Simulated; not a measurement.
Entries from a set of simulations; values are calculated unless marked as measured.

```json
{"subject": "Lattice dynamics of Ti2NF2 monolayer", "lattice_ang": [[3.0603, 0.0, -0.0], [-1.5301, 2.6503, 0.0], [-0.0, -0.0, 33.2]], "atoms": [["N", 0.0, 1.0, 0.3012], ["Ti", 0.3333, 0.6667, 0.3333], ["Ti", 0.6667, 0.3333, 0.2691], ["F", 0.6667, 0.3333, 0.3709], ["F", 0.3333, 0.6667, 0.2315]], "method": "DFT PBE, scalar-relativistic, plane waves, PAW; PAW set soft_1", "program": "unnamed code", "settings_of_one_run": "cutoff 420 eV, 20×20×1 k-mesh, 4×4×1 q-mesh, Methfessel-Paxton occupations, smearing width 0.2 eV, PAW set soft 1", "cost": "2 runs, 41 min in all on 4 threads of Arm Neoverse V1, shared host (the runs of this entry)", "notes": "This run has no spin polarisation, although Ti can carry a moment. Values taken over the cell’s volume include its vacuum. The program’s warnings: eigensolver not converged and symmetry narrowed by fft grid. With no gap, or one that is small against the smearing, the frequencies hang on the k mesh and the smearing, most of all near Kohn anomalies. The phonon runs are without spin polarisation, although the cell has an odd electron count. In a sheet or slab the interpolated bending branch near Γ is rough, since the rotational sum rule isn’t imposed. A phonon run warned that its eigensolver left some bands unconverged in a pass. The starting cell was built on a prototype and not taken from a measurement. These are harmonic frequencies at zero temperature: anharmonic shifts, linewidths and thermal expansion are left out.", "results": {"space_group_within_0p01_a": "P-3m1", "area_per_atom": "1.62 Å²", "electronic_character": "no gap on this mesh", "highest_optical_mode_at_the_zone_centre_no_lo_to_term": "659 cm⁻¹", "lowest_optical_zone_centre_mode": "192 cm⁻¹", "lowest_mode_on_the_q_mesh_acoustic_modes_at_gamma_apart": "105 cm⁻¹", "highest_frequency_on_the_path_or_at_a_solved_wavevector": "661 cm⁻¹", "zero_point_energy_per_atom": "61.9 meV", "heat_capacity_at_300_k": "19.9 J/(mol atoms K)", "vibrational_entropy_at_300_k": "19.2 J/(mol atoms K)", "imaginary_modes_on_the_4x4x1_q_mesh": "none"}}
```

[Logs are printed without paths, hosts, clocks, repeated set-up lines and the standing remarks that a program may print on its own settings, such as how far it seeks lower states.]

[Hosts, paths, dates, database ids (printed as entryN), source tags and the programs' standing remarks are cut or masked in the printed files.]
